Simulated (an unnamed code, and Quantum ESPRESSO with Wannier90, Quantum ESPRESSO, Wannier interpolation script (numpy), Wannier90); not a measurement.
## honeycomb sheet of As in the unnamed code and in Quantum ESPRESSO with Wannier90

The same cell of honeycomb sheet of As goes through two programs. Which numbers are robust?

Method: PBE, plane waves, spinors with spin–orbit coupling; Wannier interpolation on the unnamed code's states, and Quantum ESPRESSO with Wannier90.

Most raw output is cut from this account.

## 1. Starting point

The cell holds 2 atoms: 2 As. Its edges and angles: a = 3.200 Å, b = 3.200 Å, c = 14.500 Å, α = 90.0°, β = 90.0°, γ = 120.0°. own sheet built from covalent radii, 13 A of vacuum; start for a relaxation. Vacuum lies along c.

Coordinates:

```cif
data_structure
_symmetry_space_group_name_H-M 'P 1'
_symmetry_Int_Tables_number 1
_cell_length_a 3.2005
_cell_length_b 3.2005
_cell_length_c 14.5000
_cell_angle_alpha 90.000
_cell_angle_beta 90.000
_cell_angle_gamma 120.000
_cell_volume 128.63
loop_
_atom_site_label
_atom_site_type_symbol
_atom_site_fract_x
_atom_site_fract_y
_atom_site_fract_z
_atom_site_occupancy
As1 As 0.33333 0.66667 0.55172 1
As2 As 0.66667 0.33333 0.44828 1
```

 

## 2. Coarse relaxation

The built sheet is only a guess, so atoms and in-plane cell are relaxed first, cheaply: no spin–orbit coupling and a coarse mesh. The height of the cell is held.

input.yaml

```yaml
crystal:
  lattice:
    - [3.2005, 0.0, 0.0]
    - [-1.60025, 2.771714, 0.0]
    - [0.0, 0.0, 14.5]
  atoms:
    - { symbol: As, position: [0.33333333, 0.66666667, 0.55172414] }
    - { symbol: As, position: [0.66666667, 0.33333333, 0.44827586] }
kpoints:
  mp_grid: { grid: [6, 6, 1] }
scf:
  occupations: { method: fermi_dirac, width: 0.05 }
  max_iter: 100
hamiltonian:
  xc: pbe
relax:
  adjacent_minimum: "off"
  f_tol: 0.05
  max_steps: 40
  cell: { fix: [c, alpha, beta] }
```

Run with:

```bash
dft run input.yaml --threads 4 --pin off --max-ram 10240MiB --backend cpu --events-out ev --progress --plain --runs-dir out
```

It took 3 s on 4 threads of Arm Neoverse V2, shared host; peak memory 0.39 GiB.

The steps of the relaxation:

| step | energy less that of the first step (eV) | largest force component (eV/Å) | pressure (GPa) | volume (Å³) |
| --- | --- | --- | --- | --- |
| 1 | 0.0000 | 0.9116 | 5.31 | 128.63 |
| 2 | -0.4264 | 0.3329 | 2.50 | 141.57 |
| 3 | -0.6268 | 0.8624 | 1.56 | 155.04 |
| 4 | -0.6754 | 0.3155 | 0.53 | 160.03 |
| 5 | -0.6804 | 0.2218 | 0.06 | 163.87 |
| 6 | -0.6828 | 0.0176 | 0.00 | 162.91 |
| 7* | -0.6923 | 0.0160 | 0.10 | 162.91 |
| 8 | -0.6927 | 0.0077 | -0.02 | 164.22 |
| 9* | -0.6927 | 0.0077 | -0.02 | 164.22 |

Relaxation steps marked * repeat the geometry before them on a plane-wave basis chosen anew for their cell, so energy and pressure can jump there.

The run keeps the 12 symmetry operations that it works with, so distortions that break them were not tested.

| cell as run | before | after | change |
| --- | --- | --- | --- |
| a (Å) | 3.200 | 3.616 | +13.0 % |
| b (Å) | 3.200 | 3.616 | +13.0 % |

The atoms that moved most (Å, along periodic axes as changes of fractional coordinates times the final cell, across vacuum about the mean position):

| atom | dx | dy | dz | length |
| --- | --- | --- | --- | --- |
| As1 | 0.000 | 0.000 | -0.058 | 0.058 |
| As2 | 0.000 | 0.000 | 0.058 | 0.058 |

The relaxed structure:

```cif
data_structure
_symmetry_space_group_name_H-M 'P 1'
_symmetry_Int_Tables_number 1
_cell_length_a 3.6163
_cell_length_b 3.6163
_cell_length_c 14.5000
_cell_angle_alpha 90.000
_cell_angle_beta 90.000
_cell_angle_gamma 120.000
_cell_volume 164.22
loop_
_atom_site_label
_atom_site_type_symbol
_atom_site_fract_x
_atom_site_fract_y
_atom_site_fract_z
_atom_site_occupancy
As1 As 0.33333 0.66667 0.54776 1
As2 As 0.66667 0.33333 0.45224 1
```

## 3. Relaxation

A finer mesh and a tighter force limit carry the relaxation on; a new start also renews the basis for the changed cell.

input.yaml

```yaml
crystal:
  lattice:
    - [3.6163097386, 0.0, 0.0]
    - [-1.8081548693, 3.1318161016, 0.0]
    - [0.0, 0.0, 14.5]
  atoms:
    - { symbol: As, position: [0.3333333333, 0.6666666667, 0.5477579569] }
    - { symbol: As, position: [0.6666666667, 0.3333333333, 0.4522420431] }
kpoints:
  mp_grid: { grid: [8, 8, 1] }
scf:
  occupations: { method: fermi_dirac, width: 0.05 }
  max_iter: 100
hamiltonian:
  xc: pbe
relax:
  adjacent_minimum: "off"
  f_tol: 0.01
  max_steps: 60
  cell: { fix: [c, alpha, beta] }
```

Elapsed: 1.9 s, on 4 threads; peak memory 0.4 GiB; 6.3 s of CPU time.

The steps of the relaxation:

| step | energy less that of the first step (eV) | largest force component (eV/Å) | pressure (GPa) | volume (Å³) |
| --- | --- | --- | --- | --- |
| 1 | 0.0000 | 0.0309 | -0.05 | 164.22 |
| 2 | -0.0001 | 0.0865 | -0.05 | 163.12 |
| 3 | -0.0003 | 0.0138 | -0.02 | 163.52 |
| 4 | -0.0004 | 0.0001 | 0.00 | 163.38 |
| 5* | -0.0003 | 0.0001 | 0.00 | 163.38 |

Relaxation steps marked * repeat the geometry before them on a plane-wave basis chosen anew for their cell, so energy and pressure can jump there.

Forces are held to the 12 operations that the run works with; a distortion that breaks them can't arise in this run.

| cell as run | before | after | change |
| --- | --- | --- | --- |
| a (Å) | 3.616 | 3.607 | -0.3 % |
| b (Å) | 3.616 | 3.607 | -0.3 % |

The relaxed structure:

```cif
data_structure
_symmetry_space_group_name_H-M 'P 1'
_symmetry_Int_Tables_number 1
_cell_length_a 3.6070
_cell_length_b 3.6070
_cell_length_c 14.5000
_cell_angle_alpha 90.000
_cell_angle_beta 90.000
_cell_angle_gamma 120.000
_cell_volume 163.38
loop_
_atom_site_label
_atom_site_type_symbol
_atom_site_fract_x
_atom_site_fract_y
_atom_site_fract_z
_atom_site_occupancy
As1 As 0.33333 0.66667 0.54793 1
As2 As 0.66667 0.33333 0.45207 1
```

## 4. SCF on spinors, the unnamed code

A spin Hall current needs spin–orbit coupling here, so the states are spinors from the start. The run fixes the density and the energy scale for the windows of the Wannier step. A path through the zone is solved too, as a test for the model.

input.yaml

```yaml
crystal:
  lattice:
    - [3.6070069395, 0.0, 0.0]
    - [-1.8035034698, 3.1237596413, 0.0]
    - [0.0, 0.0, 14.5]
  atoms:
    - { symbol: As, position: [0.3333333333, 0.6666666667, 0.5479275589] }
    - { symbol: As, position: [0.6666666667, 0.3333333333, 0.4520724411] }
kpoints:
  mp_grid: { grid: [7, 7, 1] }
  band_path:
    path:
      - [0.0, 0.0, 0.0]
      - [0.5, 0.0, 0.0]
      - [0.3333333333, 0.3333333333, 0.0]
      - [0.0, 0.0, 0.0]
    npoints: 15
scf:
  occupations: { method: fermi_dirac, width: 0.05 }
  n_extra_bands: 8
  max_iter: 120
hamiltonian:
  xc: pbe
magnetization:
  noncollinear: true
  spin_orbit: true
output:
  write_bands: true
  eigenvalues: true
checkpoint:
  write: ck
```

Run time: 7.5 s. Hardware: 4 threads; peak memory 0.7 GiB.

Read from the output:

* Fermi energy: -0.5454 eV
* gap, the smaller of mesh and path: 1.503 eV

The run, held to time reversal, converged; its Fermi energy lies at -0.55 eV on this program's zero.

## 5. Topological invariants

The run restarts from the converged density, follows the filled states over planes of the zone, and reads parities where the symmetry of the state allows it.

input.yaml, the sections that differ from step 4:

```yaml
kpoints:
  mp_grid: { grid: [7, 7, 1] }
checkpoint:
  read: ck
output:
  topological_invariants: true
# crystal, scf, hamiltonian, magnetization: as in step 4
```

The job ended after 8.5 s (4 threads; peak memory 0.75 GiB).

Planes of the zone:

| normal | place | result |
| --- | --- | --- |
| b3 | centre | ν = 0 |

Odd-parity filled bands at the time-reversal-invariant points:

| k | odd bands |
| --- | --- |
| (0.0, 0.0, 0.0) | 12 |
| (0.0, 0.5, 0.0) | 16 |
| (0.5, 0.0, 0.0) | 16 |
| (0.5, 0.5, 0.0) | 16 |

The Z₂ index is 0: no edge states are protected by time reversal.

## 6. Overlaps and projections

The dense sums are done on a tight-binding model made from this coarse mesh. The frozen window covers the Fermi energy, where the model has to be best; the outer window reaches high to give the trial orbitals states to project on.

Trial orbitals: As 4s and As 4p (16 spinor functions). The windows are counted from -0.51 eV, midway between the highest filled and the lowest empty state of the run before: outer to 10.0 eV above it, frozen to 2.4 eV.

input.yaml: that of step 5 with these lines changed.

```diff
@@ -22,2 +22,6 @@
 output:
-  topological_invariants: true
+  wannier:
+    kmesh: [5, 5, 1]
+    projections: [{ species: As, l: s, shell: 4 }, { species: As, l: p, shell: 4 }]
+    seedname: w
+    disentanglement: { window: [-14.98, 9.49], frozen_window: [-14.98, 1.89] }
```

Elapsed: 11 s, on 4 threads; peak memory 0.73 GiB.

The run warns that some states missed the solver's threshold; the test on the path below shows whether that reached the model.

The run wrote the overlaps, projections and energies for the next step.

## 7. Interpolation on dense meshes

Now the model is summed over the zone. Several meshes show the convergence; the finer ones use the symmetry of the state to skip equivalent points.

A script picks the subspace from the projections, lowers the spread by a short descent, and takes spin and orbital operators from the orthonormalised projections. Pairs of states closer than 0.02 eV are damped in the spin and orbital sums (the key broadening serves the optics alone). Meshes are rounded to multiples of the Wannier mesh, and the results are averaged over the point group, which imposes its zeros and equalities. The tops of the windows are set anew from the energies on the Wannier mesh. The cell holds 14.5 Å along the normal, vacuum included. Logs give S/cm of that cell; tables and results give the sheet's conductance, and components with a current or field along the normal have no meaning.

berry.in

```
seed = w
model = projections
fermi_energy = -0.50894
temperature = 100
threads = 4
meshes = 50 50 1  110 110 1  170 170 1
reduce_mesh = true
outer_window = -14.98 9.29
frozen_window = -14.98 2.14
subspace_iterations = 15
spread_steps = 150
start = atomic
broadening = 0.1
bands_file = bands.tsv
path = 0 0 0  0.5 0 0  0.33333333 0.33333333 0  0 0 0
check_window = 2.25
```

Run with:

```bash
python berry.py berry.in
```

The job ended after 1.9 s (4 threads; peak memory 0.11 GiB).

The model follows the run's bands within 2.25 eV of the Fermi energy to 47 meV r.m.s. and 170 meV at worst, inside the 50 and 400 meV that were set as limits.

On the meshes from coarse to fine the spin Hall component z:xy at 100 K reads 0.012, 0.012 and 0.012 (hbar/e) e²/h. The value is small.

T = 100 K, mesh [170, 170, 1]. The spin Hall conductivity, z:xy by shift of the Fermi energy, zero at the neutral filling:

| shift of the Fermi energy (eV) | spin Hall conductivity, z:xy ((hbar/e) e²/h) |
| --- | --- |
| -1.50 | 0.882 |
| -1.35 | 1.41 |
| -1.20 | 0.731 |
| -1.05 | 0.709 |
| -0.95 | 0.703 |
| -0.80 | 0.091 |
| -0.65 | 0.012 |
| -0.50 | 0.012 |
| -0.35 | 0.012 |
| -0.20 | 0.012 |
| -0.05 | 0.012 |
| 0.00 | 0.012 |
| 0.05 | 0.012 |
| 0.20 | 0.012 |
| 0.35 | 0.012 |
| 0.50 | 0.012 |
| 0.65 | 0.012 |
| 0.80 | 0.015 |
| 0.95 | 0.019 |
| 1.05 | 0.02 |
| 1.20 | 0.027 |
| 1.35 | 0.038 |
| 1.50 | 0.057 |

## 8. Self-consistent run, Quantum ESPRESSO

The second program starts from the same cell.

scf.in

```
&control
  calculation = 'scf', prefix = 'w', outdir = './tmp', pseudo_dir = './pseudo'
/
&system
  ibrav = 0, nat = 2, ntyp = 1
  ecutwfc = 71
  occupations = 'smearing', smearing = 'fd', degauss = 0.003675
  nbnd = 39
  noncolin = .true., lspinorb = .true.
/
&electrons
  conv_thr = 1e-09, mixing_beta = 0.4, mixing_mode = 'plain', electron_maxstep = 100
/
CELL_PARAMETERS angstrom
 3.60700694 0.00000000 0.00000000
 -1.80350347 3.12375964 0.00000000
 0.00000000 0.00000000 14.50000000
ATOMIC_SPECIES
 As 1.0 As.upf
ATOMIC_POSITIONS crystal
 As 0.33333333 0.66666667 0.54792756
 As 0.66666667 0.33333333 0.45207244
K_POINTS automatic
 7 7 1 0 0 0
```

Run with:

```bash
OMP_NUM_THREADS=1 mpirun -n 4 pw.x -nk 4 -in scf.in > scf.out
```

This step gave:

```
Fermi energy : -0.475 eV
```

The run, held to time reversal, converged; its Fermi energy lies at -0.47 eV on this program's zero.

## 9. States on the Wannier mesh

This interface needs every point of a uniform mesh, without symmetry, and many empty states for the outer window.

nscf.in

```
&control
  calculation = 'nscf', prefix = 'w', outdir = './tmp', pseudo_dir = './pseudo', verbosity = 'low'
/
&system
  ibrav = 0, nat = 2, ntyp = 1
  ecutwfc = 71
  occupations = 'smearing', smearing = 'fd', degauss = 0.003675
  nbnd = 74
  noncolin = .true., lspinorb = .true.
  nosym = .true., noinv = .true.
/
&electrons
  conv_thr = 1e-09, mixing_beta = 0.4, mixing_mode = 'plain', electron_maxstep = 100, diago_full_acc = .true.
/
CELL_PARAMETERS angstrom
 3.60700694 0.00000000 0.00000000
 -1.80350347 3.12375964 0.00000000
 0.00000000 0.00000000 14.50000000
ATOMIC_SPECIES
 As 1.0 As.upf
ATOMIC_POSITIONS crystal
 As 0.33333333 0.66666667 0.54792756
 As 0.66666667 0.33333333 0.45207244
K_POINTS crystal
25
 0.0000000000 0.0000000000 0.0000000000 0.04000000
 0.0000000000 0.2000000000 0.0000000000 0.04000000
 0.0000000000 0.4000000000 0.0000000000 0.04000000
 ... (the rest of the uniform mesh)
```

Run with:

```bash
OMP_NUM_THREADS=1 mpirun -n 4 pw.x -nk 4 -in nscf.in > nscf.out
```

## 10. Overlaps, projections and spin matrices

Overlaps between neighbouring points give spreads and the position operator; the spin matrices serve the spin current.

pw2wan.in

```
&inputpp
  outdir = './tmp', prefix = 'w', seedname = 'w'
  write_mmn = .true., write_amn = .true., write_spn = .true., spn_formatted = .true.
/
```

Run with:

```bash
OMP_NUM_THREADS=1 mpirun -n 4 pw2wannier90.x -in pw2wan.in > pw2wannier90.out
```

## 11. Wannier90

Wannier90 first disentangles the subspace, then fixes the gauge.

w.win

```
num_wann = 16
num_bands = 54
exclude_bands = 1-20
dis_win_max = 14.59
dis_froz_max = 2.21
dis_num_iter = 200
dis_conv_tol = 1e-7
dis_mix_ratio = 0.8
num_iter = 200
conv_tol = 1e-6
conv_window = 4
num_print_cycles = 50
guiding_centres = true
spinors = true
spn_formatted = true
write_u_matrices = true
begin projections
f=0.333333,0.666667,0.547928:s;p
f=0.666667,0.333333,0.452072:s;p
end projections
begin unit_cell_cart
ang
 3.60700694 0.00000000 0.00000000
 -1.80350347 3.12375964 0.00000000
 0.00000000 0.00000000 14.50000000
end unit_cell_cart
begin atoms_frac
As 0.33333333 0.66666667 0.54792756
As 0.66666667 0.33333333 0.45207244
end atoms_frac
mp_grid = 5 5 1
begin kpoints
 0.0000000000 0.0000000000 0.0000000000
 0.0000000000 0.2000000000 0.0000000000
 0.0000000000 0.4000000000 0.0000000000
 ... (the rest of the uniform mesh)
end kpoints
```

Run with:

```bash
OMP_NUM_THREADS=1 mpirun -n 4 wannier90.x w > wannier90.out
```

Read from the output:

```
gauge-invariant spread : 21.82 Å²
diagonal spread        : 0.08835 Å²
off-diagonal spread    : 4.083 Å²
total spread           : 25.99 Å²
```

Interpolated by postw90 (geninterp) along a path through the zone, the model misses the run's bands near the Fermi energy by 48 meV r.m.s. (163 meV at most).

## 12. Sums over the zone

The same sums are made on Wannier90's model.

A script takes Wannier90's subspace and gauge as they are, with no iterations of its own, and reads the exact spin matrices. Pairs of states closer than 0.02 eV are damped in the spin and orbital sums (the key broadening serves the optics alone). Meshes are rounded to multiples of the Wannier mesh, and the results are averaged over the point group, which imposes its zeros and equalities. The cell holds 14.5 Å along the normal, vacuum included. Logs give S/cm of that cell; tables and results give the sheet's conductance, and components with a current or field along the normal have no meaning.

berry.in

```
seed = w
model = wannier90
reduce_mesh = true
fermi_energy = -0.43039
temperature = 100
threads = 4
meshes = 50 50 1  110 110 1  170 170 1
outer_window = -14.97 14.59
frozen_window = -14.97 2.21
broadening = 0.2
```

Run with:

```bash
python berry.py berry.in
```

The job ended after 1.6 s (4 threads; peak memory 0.11 GiB; 4.4 s of CPU time).

The model follows the run's bands within 2.25 eV of the Fermi energy to 48 meV r.m.s. and 163 meV at worst, inside the 50 and 400 meV that were set as limits.

On the meshes from coarse to fine the spin Hall component z:xy at 100 K reads 0.016, 0.016 and 0.016 (hbar/e) e²/h. The value is small.

## 13. Side by side

Potentials: PAW in the unnamed code, norm-conserving in Quantum ESPRESSO. Cutoffs 420 and 966 eV, self-consistent meshes 7×7×1 and 7×7×1, smearing 0.05 and 0.05 eV.

| quantity | unnamed code | Quantum ESPRESSO |
| --- | --- | --- |
| spin Hall conductivity ((hbar/e) e²/h) | 0.012 | 0.016 |
| miss along the path near the Fermi energy, r.m.s. (eV) | 0.04678 | 0.0478 |

The runs together. Table of spin Hall conductivity by shift of the Fermi energy, zero at the neutral filling; values in (hbar/e) e²/h:

| shift of the Fermi energy (eV) | unnamed code | Quantum ESPRESSO |
| --- | --- | --- |
| -1.50 | 0.882 | 0.929 |
| -1.40 | 1.38 | 0.847 |
| -1.35 | 1.41 | 0.927 |
| -1.25 | 1.02 | 0.982 |
| -1.20 | 0.731 | 0.761 |
| -1.10 | 0.663 | 0.717 |
| -1.00 | 0.753 | 0.765 |
| -0.95 | 0.703 | 0.719 |
| -0.85 | 0.301 | 0.3 |
| -0.75 | 0.015 | 0.02 |
| -0.70 | 0.012 | 0.016 |
| -0.60 | 0.012 | 0.016 |
| -0.55 | 0.012 | 0.016 |
| -0.45 | 0.012 | 0.016 |
| -0.35 | 0.012 | 0.016 |
| -0.30 | 0.012 | 0.016 |
| -0.20 | 0.012 | 0.016 |
| -0.10 | 0.012 | 0.016 |
| -0.05 | 0.012 | 0.016 |
| 0.00 | 0.012 | 0.016 |
| 0.05 | 0.012 | 0.016 |
| 0.10 | 0.012 | 0.016 |
| 0.20 | 0.012 | 0.016 |
| 0.30 | 0.012 | 0.016 |
| 0.35 | 0.012 | 0.016 |
| 0.45 | 0.012 | 0.016 |
| 0.55 | 0.012 | 0.016 |
| 0.60 | 0.012 | 0.016 |
| 0.70 | 0.012 | 0.018 |
| 0.75 | 0.013 | 0.02 |
| 0.85 | 0.017 | 0.023 |
| 0.95 | 0.019 | 0.027 |
| 1.00 | 0.02 | 0.027 |
| 1.10 | 0.021 | 0.03 |
| 1.20 | 0.027 | 0.034 |
| 1.25 | 0.03 | 0.035 |
| 1.35 | 0.038 | 0.043 |
| 1.40 | 0.043 | 0.046 |
| 1.50 | 0.057 | 0.058 |

## 14. Outcome

| Quantity | Value |
| --- | --- |
| spin Hall conductivity, the unnamed code | 0.012 (hbar/e) e²/h |
| spin Hall conductivity, Quantum ESPRESSO | 0.016 (hbar/e) e²/h |
| direct gap between filled and empty bands | open |
| Z₂ index of the sheet | 0 |

At the Fermi energy the spin Hall values are small in both programs, 0.012 and 0.016. The Z₂ index is 0: no edge states are protected by time reversal. Both models are summed by one script on like meshes, so this tests the states and the Wannier functions, not the sum. The spin operators differ too: projected for the unnamed code, exact for Quantum ESPRESSO. Only the intrinsic part is computed; wherever there are carriers, scattering adds side-jump and skew parts of either sign.

[Logs and program files are shortened in this print: banners, set-up blocks, solver, clock and traceback lines can be left out without a mark of their own.]

[Logs are printed without paths, hosts, clocks, repeated set-up lines and the standing remarks that a program may print on its own settings, such as how far it seeks lower states.]

[Hosts, paths, dates, database ids (printed as entryN), source tags and the programs' standing remarks are cut or masked in the printed files.]

[Where a cell is said to come from a database of computed structures, the database is the Materials Project.]

[Lattice constants of own cells that a recipe calls measured were typed without a cited source.]

[This study's Quantum ESPRESSO runs used version 7.5.]
